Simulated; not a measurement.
# Sc on Au(100): change of the work function, part 3 of 5

How does Sc on the hollow site change the work function of Au(100) as the layer fills?

Plane-wave DFT, PBE, built-in PAW.

So far, work function, upper face (eV): step 2 (the clean slab) 5.09; step 3 (37 atoms, coverage 0.111 ML, cell 3x3) 3.53.

### 4. Adsorbate added, k-mesh 5×5×1, coverage 0.25 ML

System of this step: Sc/Au(100). The cell holds 17 atoms: 16 Au and 1 Sc. Its edges and angles: a = 5.770 Å, b = 5.770 Å, c = 26.795 Å, α = 90.0°, β = 90.0°, γ = 90.0°. Vacuum lies along c.

Another coverage, to see how the dipoles act on each other as their distance changes.

Input file input.yaml:

```yaml
crystal:
  lattice:
    - [5.7699913344, 0.0, 0.0]
    - [0.0, 5.7699913344, 0.0]
    - [0.0, 0.0, 26.7949634912]
  atoms:
    - { symbol: Au, position: [0.25, 0.25, 0.335884018] }
    - { symbol: Au, position: [0.0, 0.0, 0.4120177287] }
    - { symbol: Au, position: [0.25, 0.25, 0.4922181312] }
    - { symbol: Au, position: [0.0, 0.0, 0.5714757707] }
    - { symbol: Au, position: [0.25, 0.75, 0.335884018] }
    - { symbol: Au, position: [0.0, 0.5, 0.4120177287] }
    - { symbol: Au, position: [0.25, 0.75, 0.4922181312] }
    - { symbol: Au, position: [0.0, 0.5, 0.5714757707] }
    - { symbol: Au, position: [0.75, 0.25, 0.335884018] }
    - { symbol: Au, position: [0.5, 0.0, 0.4120177287] }
    - { symbol: Au, position: [0.75, 0.25, 0.4922181312] }
    - { symbol: Au, position: [0.5, 0.0, 0.5714757707] }
    - { symbol: Au, position: [0.75, 0.75, 0.335884018] }
    - { symbol: Au, position: [0.5, 0.5, 0.4120177287] }
    - { symbol: Au, position: [0.75, 0.75, 0.4922181312] }
    - { symbol: Au, position: [0.5, 0.5, 0.5714757707] }
    - { symbol: Sc, position: [0.25, 0.25, 0.664115982] }
kpoints:
  mp_grid: { grid: [5, 5, 1] }
hamiltonian:
  xc: pbe
scf:
  occupations: { method: fermi_dirac, width: 0.1 }
  convergence: { dr2_threshold: 1.0e-08 }
efield:
  axis: 3
  dipole_correction: true
  ramp_position: 0.97
  ramp_width: 0.06
relax:
  f_tol: 0.02
  max_steps: 60
  constraints: [{ sites: [0, 1, 4, 5, 8, 9, 12, 13] }]
output:
  bader: true
  dos: { projected: true, e_range: [-8, 4] }
  write_potential: true
  write_density: true
  volumetric_format: npy
  elf: true
```

On the command line:

```
> dft run input.yaml --threads 4 --pin off --max-ram 12288MiB --backend cpu --events-out ev --progress --plain --runs-dir out
```

Numbers of over 12 decimals in the logs are rounded to 6 here.

Output:

```text
[...]
Crystal: 17 atoms, lattice volume = 892.079 Å³
Basis set: ecut = 420 eV, 17541 PW (Γ), exchange–correlation on 80×80×360 points (8 copies of the dense FFT grid, shifted against one another)
Bands: 189, of which v1, the nominal top of the filled ones, is band 158 counted from 1 (157 counted from 0)
Symmetry: 8 space group operations
[...]
k-points: 6 of 25
[...]
SCF iter   1: F=—  HF=-212520.521112 eV  |F-HF|=—  |Δ(HF+E_count)|=         —  Δρ=7.02e-3  dr2=4.93e0  ethr=1.77e-3  p=0.401 e·Å  D=8.14e-2 V/Å  ΔV_dip=-2.18 eV  dr2_dipole=6.32e-1  V_vac-E_F(+/−)=2.53/4.71 eV  ⟨swp⟩=6.7  Hψ=4526  notcnv=0  defer=34
[...]
SCF iter  11: F=-212520.374867 eV  HF=-212520.374867 eV  |F-HF|=1.21e-8  |Δ(HF+E_count)|=   7.65e-8  Δρ=7.23e-7  dr2=9.10e-9  ethr=3.17e-12  p=0.390 e·Å  D=7.91e-2 V/Å  ΔV_dip=-2.12 eV  dr2_dipole=9.23e-13  V_vac-E_F(+/−)=2.93/5.05 eV  ⟨swp⟩=16.3  Hψ=9328  notcnv=0
SCF 1 converged in 11 iterations: F = -212520.374867 eV  dr2 = 9.10e-9
[...]
relax step   1: F+E_penalty+E_count = -212520.37486661 eV  Δ(F+E_penalty+E_count) = +0.000e0 eV  max|allowed force component| = 2.549e0 eV/Å  Δτ_max = 0.0000 Å  (11 SCF iters, accepted)
[...]
SCF iter  10: F=-212521.037759 eV  HF=-212521.037759 eV  |F-HF|=9.92e-9  |Δ(HF+E_count)|=   4.00e-8  Δρ=5.23e-7  dr2=9.05e-9  ethr=3.17e-12  p=0.426 e·Å  D=8.63e-2 V/Å  ΔV_dip=-2.31 eV  dr2_dipole=1.56e-9  V_vac-E_F(+/−)=2.75/5.06 eV  ⟨swp⟩=15.5  Hψ=8703  notcnv=0
SCF 2 converged in 10 iterations: F = -212521.037759 eV  dr2 = 9.05e-9
[...]
relax step   2: F+E_penalty+E_count = -212521.03775902 eV  Δ(F+E_penalty+E_count) = -6.629e-1 eV  max|allowed force component| = 2.510e0 eV/Å  Δτ_max = 0.1984 Å  (10 SCF iters, accepted)
SCF iter   1: F=—  HF=-212521.589637 eV  |F-HF|=—  |Δ(HF+E_count)|=         —  Δρ=3.32e-3  dr2=1.81e-1  ethr=6.99e-4  p=0.426 e·Å  D=8.63e-2 V/Å  ΔV_dip=-2.31 eV  dr2_dipole=6.68e-2  V_vac-E_F(+/−)=2.74/5.05 eV  ⟨swp⟩=4.5  Hψ=2463  notcnv=0  defer=57
[...]
SCF iter  11: F=-212521.568737 eV  HF=-212521.568737 eV  |F-HF|=7.86e-10  |Δ(HF+E_count)|=   1.90e-8  Δρ=2.41e-7  dr2=2.34e-9  ethr=3.17e-12  p=0.460 e·Å  D=9.34e-2 V/Å  ΔV_dip=-2.50 eV  dr2_dipole=8.71e-10  V_vac-E_F(+/−)=2.56/5.07 eV  ⟨swp⟩=8.8  Hψ=6902  notcnv=0
SCF 3 converged in 11 iterations: F = -212521.568737 eV  dr2 = 2.34e-9
[...]
relax step   3: F+E_penalty+E_count = -212521.56873668 eV  Δ(F+E_penalty+E_count) = -5.310e-1 eV  max|allowed force component| = 1.973e0 eV/Å  Δτ_max = 0.1921 Å  (11 SCF iters, accepted)
[...]
relax step   4: F+E_penalty+E_count = -212521.91531480 eV  Δ(F+E_penalty+E_count) = -3.466e-1 eV  max|allowed force component| = 8.690e-1 eV/Å  Δτ_max = 0.1975 Å  (10 SCF iters, accepted)
[...]
relax step   5: F+E_penalty+E_count = -212522.02459038 eV  Δ(F+E_penalty+E_count) = -1.093e-1 eV  max|allowed force component| = 3.099e-1 eV/Å  Δτ_max = 0.1923 Å  (10 SCF iters, accepted)
[...]
relax step   6: F+E_penalty+E_count = -212522.03377806 eV  Δ(F+E_penalty+E_count) = -9.188e-3 eV  max|allowed force component| = 6.338e-2 eV/Å  Δτ_max = 0.0403 Å  (8 SCF iters, accepted)
SCF iter   1: F=—  HF=-212522.035075 eV  |F-HF|=—  |Δ(HF+E_count)|=         —  Δρ=1.93e-4  dr2=3.92e-4  ethr=1.35e-6  p=0.484 e·Å  D=9.82e-2 V/Å  ΔV_dip=-2.63 eV  dr2_dipole=5.71e-6  V_vac-E_F(+/−)=2.45/5.08 eV  ⟨swp⟩=2.7  Hψ=2021  notcnv=0  defer=43
[...]
SCF iter   6: F=-212522.034446 eV  HF=-212522.034446 eV  |F-HF|=1.27e-8  |Δ(HF+E_count)|=   7.87e-8  Δρ=6.27e-7  dr2=5.26e-9  ethr=3.17e-12  p=0.484 e·Å  D=9.81e-2 V/Å  ΔV_dip=-2.63 eV  dr2_dipole=4.72e-10  V_vac-E_F(+/−)=2.45/5.08 eV  ⟨swp⟩=13.2  Hψ=8190  notcnv=0
SCF 7 converged in 6 iterations: F = -212522.034446 eV  dr2 = 5.26e-9
relax step   7: F+E_penalty+E_count = -212522.03444646 eV  Δ(F+E_penalty+E_count) = -6.684e-4 eV  max|allowed force component| = 2.265e-3 eV/Å  Δτ_max = 0.0075 Å  (6 SCF iters, accepted)
[...]
SCF converged after 6 iterations
Free energy (F): -212522.034446 eV
[...]
Internal energy: -212521.794952 eV  (E = F + TS)
E sigma→0 (E₀):  -212521.914699 eV
Entropy (-TS):   -0.239494 eV (-14.088 meV/atom)
Fermi energy:    4.064071 eV
Dipole field:    D = 0.098128 V/Å  (p = 0.483765 e·Å, saw-weighted, corrected)
Work function:   Φ+ = 2.4506 eV   Φ− = 5.0799 eV
[...]
--- Forces (eV/Å), atoms counted from 1 ---
  atom   1  Au     0.00000000     0.00000000    -0.35267395
  atom   2  Au     0.05259124     0.05259124     0.33224475
  atom   3  Au     0.00000000     0.00000000     0.00183375
  atom   4  Au     0.00142454     0.00142454    -0.00154325
  atom   5  Au    -0.00000000     0.00000000    -0.30342975
  atom   6  Au     0.05259124    -0.05259124     0.33224475
  atom   7  Au    -0.00000000     0.00000000     0.00226454
  atom   8  Au     0.00142454    -0.00142454    -0.00154325
  atom   9  Au     0.00000000     0.00000000    -0.30342975
  atom  10  Au    -0.05259124     0.05259124     0.33224475
  atom  11  Au     0.00000000     0.00000000     0.00226454
  atom  12  Au    -0.00142454     0.00142454    -0.00154325
  atom  13  Au    -0.00000000     0.00000000    -0.37109035
  atom  14  Au    -0.05259124    -0.05259124     0.33224475
  atom  15  Au    -0.00000000     0.00000000     0.00097099
  atom  16  Au    -0.00142454    -0.00142454    -0.00154325
  atom  17  Sc    -0.00000000     0.00000000     0.00052299
  max |Σ_I F_I| component: 3.90e-5 eV/Å
--- Band table (eV; the first three rows and the last of 6) ---
  k-point 0: bands = [... 154 lower, 3.7054, 3.7054, 4.0138, 4.0143, 4.2597, 4.2597, 4.5391, 4.6773, ... 27 higher]
  k-point 1: bands = [... 154 lower, 3.6843, 3.8986, 3.9726, 4.2529, 4.5655, 4.6502, 4.7734, 4.7976, ... 27 higher]
  k-point 2: bands = [... 154 lower, 3.9204, 4.2744, 4.3001, 4.5194, 4.5458, 4.7921, 4.8048, 4.9883, ... 27 higher]
  k-point 5: bands = [... 154 lower, 2.3142, 2.8509, 2.9756, 3.5048, 3.7351, 4.2834, 4.8310, 4.9268, ... 27 higher]
--- Relaxed structure (7 steps of the walk, 7 accepted, 0 SCFs on fresh bases) ---
  F+E_penalty+E_count = -212522.03444646 eV   max|allowed force component| = 2.265e-3 eV/Å
  atoms:
    - { symbol: Au, position: [0.25, 0.25, 0.335884018] }
    - { symbol: Au, position: [0.0, 0.0, 0.412018] }
    - { symbol: Au, position: [0.25, 0.25, 0.493156] }
    - { symbol: Au, position: [-0.00862718, -0.00862718, 0.575455] }
    - { symbol: Au, position: [0.25, 0.75, 0.335884018] }
    - { symbol: Au, position: [0.0, 0.5, 0.412018] }
    - { symbol: Au, position: [0.25, 0.75, 0.492095] }
    - { symbol: Au, position: [-0.00862718, 0.508627, 0.575455] }
    - { symbol: Au, position: [0.75, 0.25, 0.335884018] }
    - { symbol: Au, position: [0.5, 0.0, 0.412018] }
    - { symbol: Au, position: [0.75, 0.25, 0.492095] }
    - { symbol: Au, position: [0.508627, -0.00862718, 0.575455] }
    - { symbol: Au, position: [0.75, 0.75, 0.335884018] }
    - { symbol: Au, position: [0.5, 0.5, 0.412018] }
    - { symbol: Au, position: [0.75, 0.75, 0.490958] }
    - { symbol: Au, position: [0.508627, 0.508627, 0.575455] }
    - { symbol: Sc, position: [0.25, 0.25, 0.633990] }
--- Bader charges: 17 sites ---
  site symbol  charge [e]  shift [e]
     0     Au     -0.0419     0.0000
     1     Au      0.0406     0.0000
     2     Au      0.0031     0.0000
     3     Au     -0.3401     0.0001
     4     Au     -0.0337     0.0000
     5     Au      0.0406     0.0000
     6     Au     -0.0037     0.0000
     7     Au     -0.3401     0.0001
     8     Au     -0.0337     0.0000
     9     Au      0.0406     0.0000
    10     Au     -0.0037     0.0000
    11     Au     -0.3401     0.0001
    12     Au     -0.0342     0.0000
    13     Au      0.0406     0.0000
    14     Au     -0.0506     0.0000
    15     Au     -0.3401     0.0001
    16     Sc      1.3964     0.0002
  estimated error of the sums over rays = 4.5e-4 e
```

Run time: 4.9 min. Hardware: 4 threads of Arm Neoverse V1, shared host; peak memory 3.8 GiB; 19 min of CPU time.

The steps of the relaxation:

```
step  energy less that of the first step (eV)  largest force component (eV/Å)
   1                                   0.0000                          2.5488
   2                                  -0.6629                          2.5096
   3                                  -1.1939                          1.9731
   4                                  -1.5404                          0.8690
   5                                  -1.6497                          0.3099
   6                                  -1.6589                          0.0634
   7                                  -1.6596                          0.0023
```

Forces are held to the 8 operations that the run works with; a distortion that breaks them can't arise in this run.

The atoms that moved most (Å):

| atom | dx | dy | dz | length |
| --- | --- | --- | --- | --- |
| Sc17 | 0.000 | 0.000 | -0.807 | 0.807 |
| Au4 | -0.050 | -0.050 | 0.107 | 0.128 |
| Au8 | -0.050 | 0.050 | 0.107 | 0.128 |
| Au12 | 0.050 | -0.050 | 0.107 | 0.128 |
| Au16 | 0.050 | 0.050 | 0.107 | 0.128 |
| Au15 | 0.000 | 0.000 | -0.034 | 0.034 |
| Au3 | 0.000 | 0.000 | 0.025 | 0.025 |

The relaxed structure:

```
Au Sc
1.0
     5.76999    0.00000    0.00000
     0.00000    5.76999    0.00000
     0.00000    0.00000   26.79496
Au Sc
16 1
Direct
  0.25000 0.25000 0.33588
  0.00000 0.00000 0.41202
  0.25000 0.25000 0.49316
  0.99137 0.99137 0.57546
  0.25000 0.75000 0.33588
  0.00000 0.50000 0.41202
  0.25000 0.75000 0.49209
  0.99137 0.50863 0.57546
  0.75000 0.25000 0.33588
  0.50000 0.00000 0.41202
  0.75000 0.25000 0.49209
  0.50863 0.99137 0.57546
  0.75000 0.75000 0.33588
  0.50000 0.50000 0.41202
  0.75000 0.75000 0.49096
  0.50863 0.50863 0.57546
  0.25000 0.25000 0.63399
```

Numbers from this step:

| Item | Value |
| --- | --- |
| energy at zero smearing | -212521.9147 eV |
| work function, upper face | 2.451 eV |
| work function, lower face | 5.080 eV |
| dipole along the normal | 0.4838 e·Å |
| step between the vacuum levels | -2.629 eV |

The density of states has structure finer than the step of the table below, so its rows give means over 0.25 eV, whole bins alone (the curve runs from -8 to 1.98 eV). Peaks (eV: height): -4.900: 65.5, -4.810: 62.6, -4.480: 62.5, -4.150: 64.6, -4.060: 60.7, -4.000: 66.9, 1.290: 65.4.

Table of density of states by energy, zero at the Fermi level; means over each step:

```csv
energy (eV),density of states (states/eV a cell)
-7.75,1.01
-7.50,2.30
-7.25,4.03
-7.00,3.10
-6.75,9.78
-6.50,11.4
-6.25,17.8
-6.00,32.9
-5.75,31.3
-5.50,27.0
-5.25,26.7
-5.00,40.9
-4.75,26.8
-4.50,34.9
-4.25,42.8
-4.00,43.4
-3.75,34.6
-3.50,33.6
-3.25,36.9
-3.00,38.7
-2.75,37.8
-2.50,41.8
-2.25,34.1
-2.00,33.4
-1.75,17.3
-1.50,8.79
-1.25,5.28
-1.00,5.19
-0.75,4.22
-0.50,4.87
-0.25,8.13
0.00,7.45
0.25,6.92
0.50,6.92
0.75,17.9
1.00,13.6
1.25,14.4
1.50,5.25
1.75,7.20
```

Projected DOS per atom over height of the atomic layer and energy from the Fermi level. Layers: Au4 Au4 Au4 Au4 Sc from below.

Values in states/eV, 22 rows by 5 columns, each cell a mean:
```
0.2 0.2 0.2 0.3 2.4
0.2 0.2 0.2 0.2 3.8
0.2 0.2 0.2 0.4 7.9
0.2 0.3 0.2 0.2 2.6
0.3 0.3 0.3 0.3 1.4
0.2 0.2 0.2 0.2 0.9
0.3 0.3 0.2 0.2 0.6
0.6 0.5 0.4 0.3 0.3
2.2 2.0 1.5 0.6 0.3
3.1 2.7 2.1 1.2 0.3
3.2 1.7 3.0 2.0 0.3
2.6 1.3 2.3 2.7 0.4
2.4 1.5 1.7 3.0 0.4
2.7 2.7 2.4 3.4 0.5
1.5 1.9 2.1 2.5 0.4
1.6 1.9 2.1 2.9 0.2
1.1 1.9 1.5 1.7 0.1
1.4 2.7 2.0 1.6 0.2
0.4 1.1 1.1 0.7 0.1
0.2 0.5 0.4 0.3 0.1
0.1 0.3 0.2 0.2 0.0
0.0 0.1 0.1 0.0 0.0
```
Columns: height of the atomic layer (Å) from 9 to 17.0 (not evenly spaced); rows upwards: energy from the Fermi level (eV) from -7.96 to 1.95.

Valence density in the ca plane at fractional y = 0.250, with atoms of Au and Sc within 0.2 Å of it. It is the smooth field of the valence electrons, not physical close to the nuclei.

Ten steps, logarithmic in the rise over the least value, from '0' (0 e/Å³) to '9' (13 e/Å³), each cell a mean:
```
22322122221223321112221100000000000000000000
46654211112356652111111000000000000000000000
68986311112479974211110000000000000000000000
79997311112589985211100000000000000000000000
68986311112478874211110000000000000000000000
46654211112356652111111000000000000000000000
23332122221223321112221100000000000000000000
12222122221122221112221110000000000000000000
24543212211234432111222332100000000000000000
57875211112367863211123676310000000000000000
69996311112489985211125887510000000000000000
69996311112489985211125887510000000000000000
57875211112367863211123676310000000000000000
24442212211234432111222232100000000000000000
12222122221122221112221110000000000000000000
```
Columns run along c (16.0 Å, from fractional 0.31 to 0.90 of the cell), rows up along a (5.8 Å). Atoms in or near the plane, at fractional coordinates: Au at (0.34, 0.25), Au at (0.49, 0.25), Au at (0.34, 0.75), Au at (0.49, 0.75), Sc at (0.63, 0.25).

Electrostatic potential energy in the ca plane at fractional y = 0.250, with atoms of Au and Sc within 0.2 Å of it. With pseudopotentials it is smooth inside the atoms' cores, unlike the true potential.

Ten even steps from '0' (-46 eV) to '9' (8 eV), each cell a mean:
```
98889999999998899999999999999999999999999999
74347999999863368999999999999999999999999999
30004899999610016999999999999999999999999999
20002899999500005999999999999999999999999999
40004899999610016999999999999999999999999999
74347999999863368999999999999999999999999999
98889999999988899999999999999999999999999999
99999999999999999999999988999999999999999999
87678999999986679999998767889999999999999999
52125899999741137999986323688999999999999999
20003899999610005999974000478999999999999999
20003899999610005999974000478999999999999999
51025899999841137999986323688999999999999999
87678999999986679999998767889999999999999999
99999999999999999999999988999999999999999999
```
Columns run along c (16.0 Å, from fractional 0.31 to 0.90 of the cell; values clipped at the 3rd and 97th percentile), rows up along a (5.8 Å). Atoms in or near the plane, at fractional coordinates: Au at (0.34, 0.25), Au at (0.49, 0.25), Au at (0.34, 0.75), Au at (0.49, 0.75), Sc at (0.63, 0.25).

ELF in the ca plane at fractional y = 0.250, with atoms of Au and Sc within 0.2 Å of it. It is the smooth field of the valence electrons, not physical close to the nuclei.

Ten even steps from '0' (0.00) to '9' (0.73), each cell a mean:
```
33332222222233332222333321111111000000000000
45654222222356653222222221100000000000000000
67876321122478874221111111000000000000000000
78986421113579975211111100000000000000000000
67876321122478874221111111000000000000000000
45654222222356653222222221100000000000000000
33332222222233332222333321111111000000000000
33322222222223322223343210001222210000000000
34443222222234442223332233101244431000000000
57765321122467764222213899610246643100000000
78986421112579975322117748820257764200000000
78986421112579975322117748820257764200000000
57765321122467764222213899610246643100000000
34443222222234432223332232101244431000000000
33322222222222222223343210001222210000000000
```
Columns run along c (16.0 Å, from fractional 0.31 to 0.90 of the cell), rows up along a (5.8 Å). Atoms in or near the plane, at fractional coordinates: Au at (0.34, 0.25), Au at (0.49, 0.25), Au at (0.34, 0.75), Au at (0.49, 0.75), Sc at (0.63, 0.25).

The relaxation took 7 steps and lowered the energy by 1.7 eV; the largest force on the free atoms ends at 0.0023 eV/Å.

By hand: a sheet of dipoles makes a step −p/(ε₀A) in the electron's potential. With e/ε₀ = 180.95 V·Å, p = 0.4838 e·Å and A = 33.29 Å², that is −180.95 × (0.4838) / 33.29 = -2.629 eV, and the two vacuum levels of the run differ by -2.629 eV.

The covered face has 2.45 eV, -2.64 eV against the clean one; the bare back face has moved by +0.03 eV, a measure of how thin the slab is.

### 5. The covered slab, k-mesh 5×5×1, coverage 0.5 ML

System of this step: Sc/Au(100). The cell holds 18 atoms: 16 Au and 2 Sc. Cell: a = 5.770 Å, b = 5.770 Å, c = 26.795 Å, α = 90.0°, β = 90.0°, γ = 90.0°. Vacuum lies along c.

Another coverage, to see how the dipoles act on each other as their distance changes.

Edit input.yaml of step 4 so:

```diff
@@ -23,2 +23,3 @@
     - { symbol: Sc, position: [0.25, 0.25, 0.664115982] }
+    - { symbol: Sc, position: [0.75, 0.75, 0.664115982] }
 kpoints:
@@ -45,2 +46 @@
   volumetric_format: npy
-  elf: true
```

Output:

```text
[...]
Crystal: 18 atoms, lattice volume = 892.079 Å³
Basis set: ecut = 420 eV, 17541 PW (Γ), exchange–correlation on 80×80×360 points (8 copies of the dense FFT grid, shifted against one another)
Bands: 196, of which v1, the nominal top of the filled ones, is band 163 counted from 1 (162 counted from 0)
Symmetry: 16 space group operations
[...]
2     Au     -0.0497     0.0000
     3     Au     -0.5914     0.0001
     4     Au     -0.0443     0.0000
     5     Au      0.0417     0.0000
     6     Au     -0.0228     0.0000
     7     Au     -0.5914     0.0001
[...]
14     Au     -0.0497     0.0000
    15     Au     -0.5914     0.0001
    16     Sc      1.2453     0.0002
    17     Sc      1.2454     0.0002
  estimated error of the sums over rays = 3.7e-4 e
[key lines of the parts left out:]
SCF converged after 9 iterations
Free energy (F): -214658.214068 eV
Fermi energy:    4.296229 eV
Dipole field:    D = 0.072212 V/Å  (p = 0.356000 e·Å, saw-weighted, corrected)
Work function:   Φ+ = 3.1462 eV   Φ− = 5.0811 eV
```

It took 5.9 min on 4 threads; peak memory 3.9 GiB; 24 min of CPU time.

The steps of the relaxation:

| step | energy less that of the first step (eV) | largest force component (eV/Å) |
| --- | --- | --- |
| 1 | 0.0000 | 1.8167 |
| 2 | -1.0800 | 1.6340 |
| 3 | -1.7744 | 0.9091 |
| 4 | -1.9080 | 0.4000 |
| 5 | -1.9348 | 0.1378 |
| 6 | -1.9430 | 0.0264 |
| 7 | -1.9438 | 0.0013 |

The run keeps the 16 symmetry operations that it works with, so distortions that break them were not tested.

The atoms that moved most (Å):

```
atom     dx     dy      dz  length
Sc18  0.000  0.000  -0.597   0.597
Sc17  0.000  0.000  -0.597   0.597
 Au4  0.000  0.000   0.134   0.134
 Au8  0.000  0.000   0.134   0.134
Au16  0.000  0.000   0.134   0.134
Au12  0.000  0.000   0.134   0.134
 Au3  0.000  0.000  -0.012   0.012
Au15  0.000  0.000  -0.012   0.012
```

The relaxation took 7 steps and lowered the energy by 1.9 eV; the largest force on the free atoms ends at 0.0013 eV/Å.

The covered face has 3.15 eV, -1.94 eV against the clean one; the bare back face has moved by +0.04 eV, a measure of how thin the slab is.

### 6. Work function against coverage

This step: plane-wave DFT, PBE, built-in PAW; work function against coverage.

The runs are now put side by side.

This step gave:

```
work function of the clean face     : 5.091 eV
largest change of the work function : -2.640 eV
```

Work function of the covered face against coverage:

```csv
coverage (adsorbates/nm²),work function of the covered face (eV)
0.00,5.09
1.33,3.53
3.00,2.45
6.01,3.15
```

The dipole per adsorbate comes from the change of the cell's dipole. Coverage, by row:

| coverage (1/nm²) | coverage (ML) | work function (eV) | change (eV) | dipole per adsorbate, positive end outwards (debye) | mean height of the added atoms over the highest substrate atom (Å) |
| --- | --- | --- | --- | --- | --- |
| 1.335 | 0.1111 | 3.53 | -1.561 | 3.16 | 1.539 |
| 3.004 | 0.25 | 2.451 | -2.64 | 2.363 | 1.568 |
| 6.007 | 0.5 | 3.146 | -1.944 | 0.875 | 1.751 |

(Part 3 of 5 ends here.)

[Logs are printed without paths, hosts, clocks, repeated set-up lines and the standing remarks that a program may print on its own settings, such as how far it seeks lower states.]

[Hosts, paths, dates, database ids (printed as entryN), source tags and the programs' standing remarks are cut or masked in the printed files.]

[Maps of the electrostatic potential energy from the program leave out the sawtooth potential of an applied field or a dipole correction, so their vacuum need not be flat; planar profiles and work functions include it.]

[The density of states shown here was stored with 400 of the rows of the run's finer table, so its peaks can read low, often by over a quarter, or be missed, and its means over a window can be off by a tenth or more.]
